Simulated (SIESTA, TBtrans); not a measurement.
# 5 atomic layers of InAs(001), As-terminated, between Mo(100) leads (relaxed at zero bias, lead layers held): electron transport, part 2 of 2

A study of how the conductance of 5 atomic layers of InAs(001), As-terminated, between Mo(100) leads (relaxed at zero bias, lead layers held) changes with the level of theory. The current runs along the third cell vector; the first and last atoms are layers of the leads.

SIESTA 5.4.2 and TBtrans 5.4.2; PBE, numerical atomic orbitals (DZP), PseudoDojo norm-conserving files converted to PSML; other levels are named step by step (the session's first sound run).

So far, transmission at the Fermi level: step 5 (T(E) at 0 V, case PBE, DZP, periodic) 0.164. Also open channels of the lead: step 5 3.32.

### 6. Self-consistent junction, 0 V, case basis SZP

This step: PBE, numerical atomic orbitals (SZP), PseudoDojo norm-conserving files converted to PSML; periodic run of the junction (SIESTA 5.4.2).

Changed here: basis SZP. A smaller basis is cheaper as a rule and a larger one more complete; the conductance shows what that is worth. The electrode was run again at this level first.

The input, DEV.fdf:

```
SystemLabel DEV
NumberOfAtoms 31
NumberOfSpecies 3
%block ChemicalSpeciesLabel
  1 42 Mo
  2 33 As
  3 49 In
%endblock ChemicalSpeciesLabel
LatticeConstant 1.0 Ang
%block LatticeVectors
  4.468915 0.000000 0.000000
  0.000000 4.468915 0.000000
  0.000000 0.000000 28.440815
%endblock LatticeVectors
AtomicCoordinatesFormat Ang
%block AtomicCoordinatesAndAtomicSpecies
  0.000000 0.000000 0.790000 1
  2.234457 2.234457 0.790000 1
  2.234457 0.000000 2.370000 1
  0.000000 2.234457 2.370000 1
  0.000000 0.000000 3.950000 1
  2.234457 2.234457 3.950000 1
  2.234457 0.000000 5.530000 1
  0.000000 2.234457 5.530000 1
  0.000001 0.000002 7.091546 1
  2.234459 2.234460 7.154995 1
  2.234458 0.000001 8.639472 1
  0.000001 2.234459 8.590128 1
  0.000001 0.000002 9.979176 2
  2.234457 -0.000000 11.856728 3
  2.234457 2.234457 13.431850 2
  -0.000000 2.234457 15.006181 3
  -0.000001 -0.000000 16.885996 2
  2.234457 -0.000001 18.280076 1
  -0.000001 2.234457 18.232060 1
  -0.000001 -0.000001 19.775568 1
  2.234457 2.234457 19.711733 1
  2.234457 -0.000001 21.360142 1
  -0.000001 2.234457 21.369518 1
  0.000000 0.000000 22.910815 1
  2.234457 2.234457 22.910815 1
  2.234457 0.000000 24.490815 1
  0.000000 2.234457 24.490815 1
  0.000000 0.000000 26.070815 1
  2.234457 2.234457 26.070815 1
  2.234457 0.000000 27.650815 1
  0.000000 2.234457 27.650815 1
%endblock AtomicCoordinatesAndAtomicSpecies
XC.Functional GGA
XC.Authors PBE
PAO.BasisSize SZP
PAO.EnergyShift 0.01 Ry
PAO.SplitNorm 0.15
Mesh.Cutoff 300 Ry
ElectronicTemperature 300 K
Spin non-polarized
MaxSCFIterations 200
SCF.MustConverge true
SCF.DM.Tolerance 0.0001
SCF.H.Tolerance 0.001 eV
SCF.Mixer.Method Pulay
SCF.Mixer.Weight 0.05
SCF.Mixer.History 10
WriteMullikenPop 1
%block kgrid.MonkhorstPack
  6 0 0 0.0
  0 6 0 0.0
  0 0 2 0.0
%endblock kgrid.MonkhorstPack
%block TS.Elecs
  Left
  Right
%endblock TS.Elecs
%block TS.Elec.Left
  HS ELEC.TSHS
  DM-init bulk
  chemical-potential Left
  semi-inf-direction -A3
  electrode-position 1
  bulk true
  Eta 0.0001 eV
  Out-of-core true
  tbt.Out-of-core false
%endblock TS.Elec.Left
%block TS.Elec.Right
  HS ELEC.TSHS
  DM-init bulk
  chemical-potential Right
  semi-inf-direction +A3
  electrode-position end -1
  bulk true
  Eta 0.0001 eV
  Out-of-core true
  tbt.Out-of-core false
%endblock TS.Elec.Right
%block TS.ChemPots
  Left
  Right
%endblock TS.ChemPots
%block TS.ChemPot.Left
  mu V/2
  contour.eq
    begin
      C-Left
      T-Left
    end
%endblock TS.ChemPot.Left
%block TS.Contour.C-Left
  part circle
  from -80.0 eV + V/2 to -10 kT + V/2
  points 40
  method g-legendre
%endblock TS.Contour.C-Left
%block TS.Contour.T-Left
  part tail
  from prev to inf
  points 10
  method g-fermi
%endblock TS.Contour.T-Left
%block TS.ChemPot.Right
  mu -V/2
  contour.eq
    begin
      C-Right
      T-Right
    end
%endblock TS.ChemPot.Right
%block TS.Contour.C-Right
  part circle
  from -80.0 eV - V/2 to -10 kT - V/2
  points 40
  method g-legendre
%endblock TS.Contour.C-Right
%block TS.Contour.T-Right
  part tail
  from prev to inf
  points 10
  method g-fermi
%endblock TS.Contour.T-Right
TS.Elecs.Neglect.Principal true
TS.Contours.Eq.Pole 2.5 eV
%block TS.Contours.nEq
  neq
%endblock TS.Contours.nEq
%block TS.Contour.nEq.neq
  part line
  from -|V|/2 - 5 kT to |V|/2 + 5 kT
  delta 0.02 eV
  method mid-rule
%endblock TS.Contour.nEq.neq
Diag.ParallelOverK true
SaveElectrostaticPotential true
DM.UseSaveDM true
SolutionMethod diagon
TS.HS.Save true
```

The run is started by

```
OMP_NUM_THREADS=1 mpirun -n 4 siesta DEV.fdf > szp.scf0.out
```

The job ended after 1.9 min (4 MPI ranks of Intel Xeon Platinum 8488C (Sapphire Rapids), shared host; peak memory 1.3 GiB).

This step gave:

```
free energy  : -61962.7912 eV
Fermi energy : -3.436 eV
orbitals     : 408
lead step    : -0.002549 eV
```

Counted from each run's Fermi level, the end layer's on-site energies lie 0.0025 eV from those of the bulk electrode, a small step on average. The largest force on an atom between the electrode layers is 0.61 eV/Å.

### 7. T(E) at 0 V, case basis SZP

This step: PBE, numerical atomic orbitals (SZP), PseudoDojo norm-conserving files converted to PSML; Hamiltonian of the periodic cell between leads' self-energies (TBtrans 5.4.2).

The input, TBT.fdf:

```
TS.Voltage 0 eV
TBT.HS DEV.TSHS
%block TBT.k
  12 0 0 0.0
  0 12 0 0.0
  0 0 1 0.0
%endblock TBT.k
%block TBT.Contour.line
  from -1.02 eV to 1.02 eV
  delta 0.04 eV
  method mid-rule
%endblock TBT.Contour.line
TBT.T.Bulk true
TBT.DOS.Gf true
TBT.T.Eig 0
TBT.Elecs.Eta 0.0001 eV
%include DEV.fdf
```

The run is started by

```
OMP_NUM_THREADS=1 mpirun -n 4 tbtrans TBT.fdf > szp.tbt0.out
```

The job ended after 88 s (4 MPI ranks; peak memory 0.25 GiB).

Numbers from this step:

```
transmission at the Fermi level : 0.1603
conductance                     : 0.1545 G₀
conductance per area            : 5.99e13 S/m²
```

One spin. The transmission by energy, zero at the Fermi level:

energy (eV), transmission and a bar from the least value:
```
   -1.000      0.175 ##
   -0.960      0.181 ###
   -0.880      0.193 ###
   -0.840      0.224 #####
   -0.800      0.250 ######
   -0.720      0.342 ###########
   -0.680      0.313 #########
   -0.640      0.214 ####
   -0.560      0.202 ####
   -0.520      0.191 ###
   -0.440      0.170 ##
   -0.400      0.174 ##
   -0.360      0.210 ####
   -0.280      0.152 #
   -0.240      0.133 
   -0.200      0.134 
   -0.120      0.133 
   -0.080      0.129 
   -0.040      0.133 
    0.000      0.160 ##
    0.040      0.169 ##
    0.080      0.185 ###
    0.120      0.140 #
    0.200      0.220 #####
    0.240      0.214 ####
    0.280      0.264 #######
    0.360      0.247 ######
    0.400      0.242 ######
    0.440      0.241 ######
    0.520      0.254 ######
    0.560      0.292 ########
    0.640      0.417 ###############
    0.680      0.468 #################
    0.720      0.547 #####################
    0.800      0.571 ######################
    0.840      0.654 ###########################
    0.880      0.666 ###########################
    0.960      0.720 ##############################
    1.000      0.679 ############################
```

The conductance is 0.154 G0, 3.7 % under that of the case PBE, DZP, periodic. Per area that is a resistance of 0.0167 Ω µm².

### 8. The ladder of levels

This step: transmission of one junction over levels of basis, functional and code, with cost (SIESTA post-processed).

The levels are set side by side. They share one geometry, unless a row names other leads, so they differ by the settings that each row names.

Times from shared hosts. Ladder, by row:

```
             level  program  T at E_F, sum over listed spins  conductance (G0)  r.m.s. of T(E) from the first row  core-minutes, all zero-bias steps
PBE, DZP, periodic  TBtrans                           0.1644            0.1603                                  0                              34.63
         basis SZP  TBtrans                           0.1603            0.1545                            0.01627                              14.94
```

1e-10 stands for smaller values and for energies where a level's lead has no channel. The transmission by energy, zero at the Fermi level:

```
energy (eV)  PBE, DZP, periodic  basis SZP
     -1.000               0.199      0.175
     -0.960               0.220      0.181
     -0.880               0.208      0.193
     -0.840               0.216      0.224
     -0.800               0.238      0.250
     -0.720               0.369      0.342
     -0.680               0.318      0.313
     -0.640               0.240      0.214
     -0.560               0.199      0.202
     -0.520               0.194      0.191
     -0.440               0.186      0.170
     -0.400               0.197      0.174
     -0.360               0.234      0.210
     -0.280               0.157      0.152
     -0.240               0.136      0.133
     -0.200               0.138      0.134
     -0.120               0.128      0.133
     -0.080               0.128      0.129
     -0.040               0.136      0.133
      0.000               0.164      0.160
      0.040               0.184      0.169
      0.080               0.186      0.185
      0.120               0.151      0.140
      0.200               0.226      0.220
      0.240               0.207      0.214
      0.280               0.284      0.264
      0.320               0.291      0.249
      0.360               0.249      0.247
      0.400               0.248      0.242
      0.440               0.229      0.241
      0.520               0.247      0.254
      0.560               0.282      0.292
      0.640               0.389      0.417
      0.680               0.477      0.468
      0.720               0.528      0.547
      0.800               0.581      0.571
      0.840               0.643      0.654
      0.880               0.652      0.666
      0.960               0.703      0.720
      1.000               0.657      0.679
```

### 9. Outcome

```json
{"conductance, PBE, DZP, periodic": "0.160 G₀", "conductance, basis SZP": "0.154 G₀", "largest force component left on a free atom in the relaxation shown, at its settings": "0.0921 eV/Å"}
```

The conductance is 0.160 G0 by PBE, DZP, periodic and spans 0.154 (basis SZP) to 0.160 G0 (PBE, DZP, periodic) over the 2 levels of the ladder counted here; side tests aren't counted. So the choice hardly matters here. In the case PBE, DZP, periodic the junction passes 4.8 % of what the lead's channels allow. Among rungs that give a conductance the cost spans 15 to 35 core-minutes on shared hosts, where costs within about 30 % count as alike and the number of cycles enters too; among the ladder's rungs the cheapest within 10 % of the conductance by PBE, DZP, periodic is basis SZP, a match at the Fermi level that need not hold over the whole curve. The transverse mesh and the energy step were not refined, so the conductance is not shown to be converged. The barrier is strained to the lead's lattice, with one termination and registry; semilocal functionals give it too small a gap. Of the session's 8 records, 1 is not shown: repeated electrode runs and relaxations, cycles of the same form as earlier ones, some side tests of settings, or summaries that rest on unsound runs.

[Logs are printed without paths, hosts, clocks, repeated set-up lines and the standing remarks that a program may print on its own settings, such as how far it seeks lower states.]

[Hosts, paths, dates, database ids (printed as entryN), source tags and the programs' standing remarks are cut or masked in the printed files.]
